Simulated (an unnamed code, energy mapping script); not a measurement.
**EuAl2Ga2: exchange couplings from total energies**

Wanted: the magnetic order of EuAl2Ga2, its couplings and an estimate of its ordering temperature, by PBEsol+U (1.98 eV).

Method: PBEsol with U = 1.98 eV on Eu f, ortho-atomic projectors; plane waves, U on orthogonalised atomic orbitals unless named otherwise, collinear spin, no spin–orbit coupling, in the unnamed code.

Report form: the programs' logs are mostly left out.

## (1) The starting structure

The structure is tetragonal, space group I4/mmm (No. 139). Conventional cell: a = 4.272 Å, b = 4.272 Å, c = 10.961 Å, α = 90.00°, β = 90.00°, γ = 90.00°. Nearest to Eu lie 8 Ga at 3.27 Å and 8 Al at 3.47 Å. Nearest to Al lie 4 Ga at 2.60 Å and 4 Al at 3.02 Å and 4 Eu at 3.47 Å. Nearest to Ga lie 1 Ga at 2.50 Å and 4 Al at 2.60 Å and 4 Eu at 3.27 Å. Farther neighbours are not listed.

Coordinates:

```cif
data_structure
_symmetry_space_group_name_H-M 'P 1'
_symmetry_Int_Tables_number 1
_cell_length_a 6.2581
_cell_length_b 6.2581
_cell_length_c 6.2581
_cell_angle_alpha 140.082
_cell_angle_beta 140.082
_cell_angle_gamma 57.728
_cell_volume 100.04
loop_
_atom_site_label
_atom_site_type_symbol
_atom_site_fract_x
_atom_site_fract_y
_atom_site_fract_z
_atom_site_occupancy
Eu1 Eu 0.00000 0.00000 0.00000 1
Al2 Al 0.75000 0.25000 0.50000 1
Al3 Al 0.25000 0.75000 0.50000 1
Ga4 Ga 0.61412 0.61412 0.00000 1
Ga5 Ga 0.38588 0.38588 0.00000 1
```

The cell comes from a database of computed structures, and need not be the one that the compound takes in experiment.

A Hubbard U penalises fractional filling of the shell. It raises the cost of virtual hops to the neighbours, so couplings that rest on such hops usually weaken.

## (2) A first run with parallel moments

One run in the crystal's own cell, under PBEsol with U = 4.8 eV on Eu f, ortho-atomic projectors, shows which elements keep a moment. Transition or f elements with 0.3 μB or more enter the spin model; moments induced on other atoms do not.

File input.yaml:

```yaml
crystal:
  lattice:
    - [-2.136152074, 2.136152074, 5.480605518]
    - [2.136152074, -2.136152074, 5.480605518]
    - [2.136152074, 2.136152074, -5.480605518]
  atoms:
    - { symbol: Eu, position: [0.0, 0.0, 0.0], spin: 7.0 }
    - { symbol: Al, position: [0.75, 0.25, 0.5] }
    - { symbol: Al, position: [0.25, 0.75, 0.5] }
    - { symbol: Ga, position: [0.61412168, 0.61412168, 0.0] }
    - { symbol: Ga, position: [0.38587832, 0.38587832, 0.0] }
magnetization:
  spin_polarized: true
kpoints:
  mp_grid: { grid: [10, 10, 10] }
hamiltonian:
  xc: pbesol
  hubbard:
    sites: [{ species: Eu, l: f, u_eff: 4.8 }]
    projectors: ortho-atomic
scf:
  occupations: { method: fermi_dirac, width: 0.1 }
output:
  eigenvalues: true
```

Command:

```bash
dft run input.yaml --threads 4 --pin off --max-ram 8192MiB --backend cpu --events-out ev --progress --plain --runs-dir out
```

Run time: 37 s. Hardware: 4 threads of Arm Neoverse V1, shared host; peak memory 0.91 GiB; 2.1 min of CPU time.

Spin moment in the sphere by atom:

| atom | spin moment in the sphere (μB) |
| --- | --- |
| Eu1 | 6.91 |
| Al2 | -0.01 |
| Al3 | -0.01 |
| Ga4 | -0.01 |
| Ga5 | -0.01 |

The run ends ferromagnetic; Eu carries the moments.

## (3) One set of occupation matrices for all orders

A corrected shell can settle in several orbital fillings. One parallel run, with an occupation width a fifth wider than the orders use, therefore is to supply the occupation matrices. All orders start from them.

input.yaml, the sections that differ from step 2:

```yaml
kpoints:
  mp_grid: { grid: [9, 9, 9] }
hamiltonian:
  xc: pbesol
  hubbard:
    sites: [{ species: Eu, l: f, u_eff: 1.98 }]
    projectors: ortho-atomic
scf:
  occupations: { method: fermi_dirac, width: 0.12 }
# crystal, magnetization, output: as in step 2
```

Elapsed: 22 s, on 4 threads; peak memory 0.77 GiB; 82 s of CPU time.

This step gave:

```yaml
final_state: ferromagnetic
electrons_in_the_corrected_shells: 6.850 e
largest_moment: 6.833 μB
```

## (4) Order 1: parallel, cell A of 10 atoms

Each cell gets its own parallel run on the same mesh, so that most of the mesh error cancels in the differences.

File input.yaml:

```yaml
crystal:
  lattice:
    - [4.272304148, 0.0, 0.0]
    - [-2.136152074, 2.136152074, 5.480605518]
    - [0.0, -8.544608296, 0.0]
  atoms:
    - { symbol: Eu, position: [0.0, 0.0, 0.5], spin: 7.0 }
    - { symbol: Eu, position: [0.0, 0.0, 0.0], spin: 7.0 }
    - { symbol: Al, position: [0.25, 0.5, 0.375] }
    - { symbol: Al, position: [0.25, 0.5, 0.875] }
    - { symbol: Al, position: [0.75, 0.5, 0.625] }
    - { symbol: Al, position: [0.75, 0.5, 0.125] }
    - { symbol: Ga, position: [0.61412168, 0.22824336, 0.80706084] }
    - { symbol: Ga, position: [0.61412168, 0.22824336, 0.30706084] }
    - { symbol: Ga, position: [0.38587832, 0.77175664, 0.69293916] }
    - { symbol: Ga, position: [0.38587832, 0.77175664, 0.19293916] }
magnetization:
  spin_polarized: true
kpoints:
  mp_grid: { grid: [7, 7, 4] }
hamiltonian:
  xc: pbesol
  hubbard:
    sites:
      - { species: Eu, l: f, u_eff: 1.98 }
      - { site: 0, l: f, u_eff: 1.98, starting_ns: [{ spin: up, occupation_matrix: eu1_major }, { spin: down, occupation_matrix: eu1_minor }] }
      - { site: 1, l: f, u_eff: 1.98, starting_ns: [{ spin: up, occupation_matrix: eu1_major }, { spin: down, occupation_matrix: eu1_minor }] }
    projectors: ortho-atomic
    occupation_matrices:
      eu1_major:
        matrix:
          - [0.982, 0.0, 0.0, 0.0, 0.0, 0.0, 0.0]
          - [0.0, 0.982, 0.0, 0.0, 0.0, 0.0, 0.0]
          - [0.0, 0.0, 0.982, 0.0, 0.0, 0.0, 0.0]
          - [0.0, 0.0, 0.0, 0.98, 0.0, 0.0, 0.0]
          - [0.0, 0.0, 0.0, 0.0, 0.952, 0.0, 0.0]
          - [0.0, 0.0, 0.0, 0.0, 0.0, 0.979, 0.0]
          - [0.0, 0.0, 0.0, 0.0, 0.0, 0.0, 0.979]
      eu1_minor:
        matrix:
          - [0.002, 0.0, 0.0, 0.0, 0.0, 0.0, 0.0]
          - [0.0, 0.002, 0.0, 0.0, 0.0, 0.001, 0.0]
          - [0.0, 0.0, 0.002, 0.0, 0.0, 0.0, -0.001]
          - [0.0, 0.0, 0.0, 0.002, 0.0, 0.0, 0.0]
          - [0.0, 0.0, 0.0, 0.0, 0.004, 0.0, 0.0]
          - [0.0, 0.001, 0.0, 0.0, 0.0, 0.002, 0.0]
          - [0.0, 0.0, -0.001, 0.0, 0.0, 0.0, 0.002]
scf:
  occupations: { method: fermi_dirac, width: 0.1 }
output:
  eigenvalues: true
  write_density: true
  write_potential: true
  elf: true
  volumetric_format: npy
```

It took 62 s on 4 threads; peak memory 1.7 GiB; 3.8 min of CPU time.

Spin moment in the sphere by atom:

| atom | spin moment in the sphere (μB) |
| --- | --- |
| Eu1 | 6.83 |
| Eu2 | 6.83 |
| Al3 | -0.01 |
| Al4 | -0.01 |
| Al5 | -0.01 |
| Al6 | -0.01 |
| Ga7 | -0.01 |
| Ga8 | -0.01 |
| Ga9 | -0.01 |
| Ga10 | -0.01 |

The run ends ferromagnetic.

Spin density in the ac plane at fractional y = 0.500, with atoms of Al within 0.2 Å of it.

Ten even steps from '_' (-1.92 × 1e-3 e/Å³) to '@' (2.97 × 1e-3 e/Å³), each cell a mean:
```
..____..______..--==++++==--
..____....____::++##%%%%**==
::....::::....--**%%@@@@%%++
::__..........--**%%@@@@##++
..____..______::==**##**++--
......::::......::::----::::
::--==++++==--..____....____
--++##%%%%**==..____....____
--**%%@@@@%%++::....::::....
--**%%@@@@##++::__........__
::==**##**++--..____..______
..::------::........::::....
..____....____..--==++++==::
..____....____::++##%%%%**==
::....::::....--**%%@@@@%%++
::__..........--**%%@@@@##++
..____..______::==**##**++--
......::::......::------::::
::--==++++==--..____....____
--++##%%%%**==..____....____
--**%%@@@@%%++::....::::....
--**%%@@@@##++::__......____
::==**##**++--..____..______
..::------::........::......
```
Columns run along a (4.3 Å), rows up along c (8.5 Å). Atoms in or near the plane, at fractional coordinates: Al at (0.25, 0.38), Al at (0.25, 0.88), Al at (0.75, 0.62), Al at (0.75, 0.12).

ELF in the ac plane at fractional y = 0.500, with atoms of Al within 0.2 Å of it. It is the smooth field of the valence electrons, not physical close to the nuclei.

Ten even steps from '_' (0.06) to '@' (0.56), each cell a mean:
```
@@@@##****%%@@@@%%%%%%%%%%%%
@@##..____--%%@@##******##%%
@@==__::..__**@@##++++++**%%
@@++__..__..##@@##**++++**%%
@@@@++::::**@@@@%%########%%
@@@@@@@@@@@@@@@@@@@@@@@@@@@@
@@%%%%%%%%%%%%@@@@##++**%%@@
@@##******##%%@@##..____--%%
@@##++++++**%%@@==__::..__**
@@##**++++**%%@@++______..##
@@%%########%%@@@@++::--**@@
@@@@@@@@@@@@@@@@@@@@%%@@@@@@
@@@@##****%%@@@@%%%%%%%%%%%%
@@##..____--%%@@##******##%%
@@==__::::__**@@##++==++**%%
@@++__..__..##@@##**++++**%%
@@%%++::--**@@@@%%########%%
@@@@@@%%@@@@@@@@@@@@@@@@@@@@
@@%%%%%%%%%%%%@@@@%%****@@@@
@@##**++**##%%@@##..____--%%
@@##++++++**%%@@==__::..__**
@@##**++++**%%@@++__..__..##
@@%%########%%@@%%==::::**@@
@@@@@@@@@@@@@@@@@@@@@@@@@@@@
```
Columns run along a (4.3 Å), rows up along c (8.5 Å). Atoms in or near the plane, at fractional coordinates: Al at (0.25, 0.38), Al at (0.25, 0.88), Al at (0.75, 0.62), Al at (0.75, 0.12).

## (5) Order 2: compensated +−, cell A of 10 atoms

This order reverses 2 of the 4 neighbours at 4.27 Å, 4 of the 4 neighbours at 6.04 Å and 4 of the 8 neighbours at 6.26 Å, counted for an average magnetic atom.

input.yaml, as its differences from that of step 4:

```diff
@@ -7,3 +7,3 @@
     - { symbol: Eu, position: [0.0, 0.0, 0.5], spin: 7.0 }
-    - { symbol: Eu, position: [0.0, 0.0, 0.0], spin: 7.0 }
+    - { symbol: Eu, position: [0.0, 0.0, 0.0], spin: -7.0 }
     - { symbol: Al, position: [0.25, 0.5, 0.375] }
@@ -26,3 +26,3 @@
       - { site: 0, l: f, u_eff: 1.98, starting_ns: [{ spin: up, occupation_matrix: eu1_major }, { spin: down, occupation_matrix: eu1_minor }] }
-      - { site: 1, l: f, u_eff: 1.98, starting_ns: [{ spin: up, occupation_matrix: eu1_major }, { spin: down, occupation_matrix: eu1_minor }] }
+      - { site: 1, l: f, u_eff: 1.98, starting_ns: [{ spin: up, occupation_matrix: eu1_minor }, { spin: down, occupation_matrix: eu1_major }] }
     projectors: ortho-atomic
```

The job ended after 31 s (4 threads; peak memory 1.6 GiB; 2 min of CPU time).

Spin moment in the sphere by atom:

| atom | spin moment in the sphere (μB) |
| --- | --- |
| Eu1 | 6.83 |
| Eu2 | -6.83 |
| Al3 | 0.00 |
| Al4 | 0.00 |
| Al5 | 0.00 |
| Al6 | 0.00 |
| Ga7 | 0.00 |
| Ga8 | 0.00 |
| Ga9 | 0.00 |
| Ga10 | 0.00 |

The run ends antiferromagnetic, 5.54 meV a magnetic atom above the parallel order of its cell (energies taken at zero occupation width, not the printed F).

Spin density in the ac plane at fractional y = 0.500, with atoms of Al within 0.2 Å of it.

Values in units of 1e-3 e/Å³, 24 rows by 14 columns, each cell a mean:
```
 0.1  0.3  0.5  0.5  0.5  0.4  0.2  0.0  0.0  0.1  0.2  0.2  0.1  0.0
 0.3  0.4  0.4  0.4  0.4  0.4  0.4  0.2  0.1  0.1  0.1  0.1  0.1  0.1
 0.4  0.4  0.2  0.2  0.2  0.3  0.4  0.4  0.3  0.2  0.2  0.2  0.2  0.3
 0.4  0.2  0.0  0.1  0.1  0.1  0.3  0.5  0.5  0.6  0.6  0.6  0.6  0.5
 0.2 -0.3 -0.7 -0.7 -0.7 -0.6 -0.1  0.4  0.7  1.0  1.1  1.1  0.9  0.6
-0.1 -0.7 -1.3 -1.5 -1.5 -1.1 -0.5  0.2  0.8  1.3  1.5  1.5  1.1  0.6
-0.3 -0.8 -1.1 -1.3 -1.3 -1.0 -0.6 -0.1  0.5  1.0  1.2  1.2  0.9  0.3
-0.5 -0.6 -0.7 -0.8 -0.8 -0.7 -0.6 -0.3  0.0  0.2  0.2  0.2  0.2 -0.1
-0.5 -0.4 -0.4 -0.3 -0.3 -0.4 -0.4 -0.5 -0.4 -0.2 -0.2 -0.1 -0.2 -0.4
-0.3 -0.2 -0.1 -0.1 -0.1 -0.1 -0.2 -0.4 -0.4 -0.3 -0.3 -0.3 -0.4 -0.4
-0.1  0.0 -0.1 -0.1 -0.1  0.0  0.0 -0.2 -0.3 -0.5 -0.5 -0.5 -0.4 -0.3
 0.0 -0.1 -0.3 -0.4 -0.3 -0.2 -0.1  0.0 -0.2 -0.4 -0.5 -0.4 -0.3 -0.1
-0.1 -0.3 -0.4 -0.5 -0.5 -0.4 -0.2  0.0  0.0 -0.1 -0.2 -0.2 -0.1  0.0
-0.3 -0.4 -0.4 -0.4 -0.4 -0.4 -0.4 -0.2 -0.1  0.0 -0.1 -0.1 -0.1 -0.1
-0.5 -0.4 -0.2 -0.2 -0.2 -0.3 -0.4 -0.4 -0.3 -0.2 -0.2 -0.2 -0.2 -0.3
-0.4 -0.2  0.0 -0.1 -0.1 -0.1 -0.3 -0.5 -0.5 -0.6 -0.6 -0.6 -0.6 -0.5
-0.2  0.3  0.7  0.8  0.8  0.6  0.1 -0.4 -0.7 -1.0 -1.1 -1.1 -0.9 -0.6
 0.1  0.7  1.3  1.5  1.5  1.1  0.5 -0.2 -0.8 -1.3 -1.5 -1.5 -1.1 -0.6
 0.3  0.8  1.1  1.3  1.3  1.0  0.6  0.0 -0.5 -1.1 -1.3 -1.2 -0.9 -0.3
 0.5  0.6  0.7  0.8  0.8  0.7  0.6  0.3  0.0 -0.2 -0.1 -0.2 -0.1  0.1
 0.5  0.4  0.4  0.3  0.3  0.4  0.4  0.5  0.4  0.2  0.2  0.1  0.2  0.4
 0.3  0.2  0.1  0.1  0.1  0.1  0.2  0.4  0.4  0.3  0.3  0.3  0.4  0.4
 0.1  0.0  0.1  0.1  0.1  0.0  0.0  0.2  0.3  0.5  0.5  0.5  0.4  0.3
 0.0  0.1  0.2  0.3  0.3  0.2  0.0  0.0  0.2  0.4  0.5  0.5  0.3  0.1
```
Columns run along a (4.3 Å), rows up along c (8.5 Å). Atoms in or near the plane, at fractional coordinates: Al at (0.25, 0.38), Al at (0.25, 0.88), Al at (0.75, 0.62), Al at (0.75, 0.12).

ELF in the ac plane at fractional y = 0.500, with atoms of Al within 0.2 Å of it. It is the smooth field of the valence electrons, not physical close to the nuclei.

Values, 24 rows by 14 columns, each cell a mean:
```
0.55 0.55 0.45 0.36 0.38 0.50 0.56 0.53 0.49 0.47 0.47 0.47 0.48 0.50
0.54 0.41 0.13 0.07 0.07 0.23 0.48 0.53 0.46 0.39 0.36 0.37 0.41 0.48
0.52 0.28 0.06 0.18 0.15 0.09 0.39 0.53 0.45 0.35 0.31 0.32 0.38 0.48
0.53 0.33 0.07 0.12 0.08 0.14 0.43 0.53 0.45 0.36 0.33 0.34 0.39 0.48
0.55 0.51 0.31 0.18 0.20 0.40 0.54 0.53 0.47 0.43 0.42 0.42 0.44 0.49
0.53 0.55 0.54 0.52 0.52 0.55 0.55 0.53 0.53 0.53 0.53 0.53 0.53 0.53
0.53 0.50 0.48 0.47 0.47 0.48 0.50 0.55 0.55 0.45 0.36 0.38 0.50 0.56
0.53 0.46 0.39 0.36 0.37 0.41 0.48 0.54 0.42 0.14 0.08 0.08 0.24 0.49
0.53 0.45 0.35 0.31 0.32 0.38 0.48 0.52 0.28 0.06 0.18 0.15 0.09 0.38
0.53 0.45 0.36 0.33 0.33 0.39 0.48 0.53 0.33 0.06 0.11 0.08 0.13 0.43
0.53 0.48 0.43 0.42 0.42 0.45 0.49 0.55 0.51 0.32 0.19 0.22 0.41 0.54
0.53 0.53 0.53 0.52 0.52 0.53 0.53 0.54 0.55 0.53 0.50 0.51 0.54 0.55
0.55 0.55 0.45 0.36 0.38 0.50 0.56 0.53 0.50 0.48 0.47 0.47 0.48 0.50
0.55 0.42 0.14 0.06 0.07 0.24 0.49 0.53 0.46 0.39 0.36 0.37 0.41 0.48
0.52 0.27 0.06 0.19 0.16 0.08 0.38 0.53 0.45 0.35 0.31 0.32 0.38 0.48
0.53 0.34 0.07 0.11 0.08 0.14 0.43 0.53 0.45 0.36 0.33 0.34 0.39 0.48
0.55 0.51 0.31 0.19 0.22 0.40 0.54 0.53 0.48 0.43 0.42 0.42 0.45 0.49
0.54 0.55 0.53 0.50 0.51 0.54 0.55 0.53 0.53 0.53 0.52 0.52 0.53 0.53
0.53 0.50 0.48 0.48 0.48 0.48 0.50 0.55 0.55 0.46 0.38 0.40 0.51 0.56
0.53 0.46 0.39 0.36 0.36 0.41 0.48 0.54 0.41 0.13 0.06 0.06 0.23 0.48
0.53 0.45 0.35 0.31 0.32 0.38 0.48 0.52 0.28 0.06 0.19 0.15 0.09 0.38
0.53 0.45 0.37 0.33 0.34 0.39 0.48 0.53 0.34 0.07 0.11 0.08 0.14 0.43
0.53 0.47 0.43 0.42 0.42 0.44 0.49 0.55 0.51 0.31 0.18 0.21 0.39 0.54
0.53 0.53 0.53 0.53 0.53 0.53 0.53 0.54 0.55 0.54 0.51 0.52 0.55 0.55
```
Columns run along a (4.3 Å), rows up along c (8.5 Å). Atoms in or near the plane, at fractional coordinates: Al at (0.25, 0.38), Al at (0.25, 0.88), Al at (0.75, 0.62), Al at (0.75, 0.12).

## (6) A changed input

The input is changed once more, to see how this run answers a poor choice.

input.yaml, as its differences from that of step 5:

```diff
@@ -49,7 +49,5 @@
   occupations: { method: fermi_dirac, width: 0.1 }
+  mixing: { algorithm: anderson, beta: 0.005, ndim: 1 }
+  max_iter: 50
 output:
   eigenvalues: true
-  write_density: true
-  write_potential: true
-  elf: true
-  volumetric_format: npy
```

It took 50 s on 4 threads; peak memory 1.6 GiB.

The program's message: “Error: did not converge after 50 iterations: onsite_residual = 4.62e1 (threshold 1.00e-7), under the density mixer `anderson`; raise `scf.max_iter`, which need not help a stalled SCF, or adjust the mi …”

The fault put into the input: mixing far too weak (scf.mixing).

## (7) Parallel start in cell B (10 atoms)

The parallel order again, as the reference for this cell.

This run holds the same structure in another cell (a 4.272 → 6.042 Å, b 6.258 → 6.042 Å, c 8.545 → 6.258 Å, α 110.0 → 90.0°, β 90.0 → 118.9°, γ 110.0 → 90.0°).

File input.yaml:

```yaml
crystal:
  lattice:
    - [-4.272304148, 4.272304148, 0.0]
    - [4.272304148, 4.272304148, 0.0]
    - [2.136152074, -2.136152074, -5.480605518]
  atoms:
    - { symbol: Eu, position: [0.0, 0.0, 0.0], spin: 7.0 }
    - { symbol: Eu, position: [0.5, 0.5, 0.0], spin: 7.0 }
    - { symbol: Al, position: [0.0, 0.25, 0.5] }
    - { symbol: Al, position: [0.5, 0.75, 0.5] }
    - { symbol: Al, position: [0.5, 0.25, 0.5] }
    - { symbol: Al, position: [0.0, 0.75, 0.5] }
    - { symbol: Ga, position: [0.38587832, 0.0, 0.77175664] }
    - { symbol: Ga, position: [0.88587832, 0.5, 0.77175664] }
    - { symbol: Ga, position: [0.61412168, 0.0, 0.22824336] }
    - { symbol: Ga, position: [0.11412168, 0.5, 0.22824336] }
magnetization:
  spin_polarized: true
kpoints:
  mp_grid: { grid: [5, 5, 5] }
hamiltonian:
  xc: pbesol
  hubbard:
    sites:
      - { species: Eu, l: f, u_eff: 1.98 }
      - { site: 0, l: f, u_eff: 1.98, starting_ns: [{ spin: up, occupation_matrix: eu1_major }, { spin: down, occupation_matrix: eu1_minor }] }
      - { site: 1, l: f, u_eff: 1.98, starting_ns: [{ spin: up, occupation_matrix: eu1_major }, { spin: down, occupation_matrix: eu1_minor }] }
    projectors: ortho-atomic
    occupation_matrices:
      eu1_major:
        matrix:
          - [0.982, 0.0, 0.0, 0.0, 0.0, 0.0, 0.0]
          - [0.0, 0.982, 0.0, 0.0, 0.0, 0.0, 0.0]
          - [0.0, 0.0, 0.982, 0.0, 0.0, 0.0, 0.0]
          - [0.0, 0.0, 0.0, 0.98, 0.0, 0.0, 0.0]
          - [0.0, 0.0, 0.0, 0.0, 0.952, 0.0, 0.0]
          - [0.0, 0.0, 0.0, 0.0, 0.0, 0.979, 0.0]
          - [0.0, 0.0, 0.0, 0.0, 0.0, 0.0, 0.979]
      eu1_minor:
        matrix:
          - [0.002, 0.0, 0.0, 0.0, 0.0, 0.0, 0.0]
          - [0.0, 0.002, 0.0, 0.0, 0.0, 0.001, 0.0]
          - [0.0, 0.0, 0.002, 0.0, 0.0, 0.0, -0.001]
          - [0.0, 0.0, 0.0, 0.002, 0.0, 0.0, 0.0]
          - [0.0, 0.0, 0.0, 0.0, 0.004, 0.0, 0.0]
          - [0.0, 0.001, 0.0, 0.0, 0.0, 0.002, 0.0]
          - [0.0, 0.0, -0.001, 0.0, 0.0, 0.0, 0.002]
scf:
  occupations: { method: fermi_dirac, width: 0.1 }
output:
  eigenvalues: true
```

Run time: 31 s. Hardware: 4 threads; peak memory 1.2 GiB; 1.9 min of CPU time.

The run ends ferromagnetic. For each magnetic atom its energy differs from the parallel run of the first cell by 20.77 meV, an error that one common reference would have brought in.

[end of part 1 of 2]

[Logs and program files are shortened in this print: banners, set-up blocks, solver, clock and traceback lines can be left out without a mark of their own.]

[Logs are printed without paths, hosts, clocks, repeated set-up lines and the standing remarks that a program may print on its own settings, such as how far it seeks lower states.]

[Hosts, paths, dates, database ids (printed as entryN), source tags and the programs' standing remarks are cut or masked in the printed files.]

[Where a cell is said to come from a database of computed structures, the database is the Materials Project.]
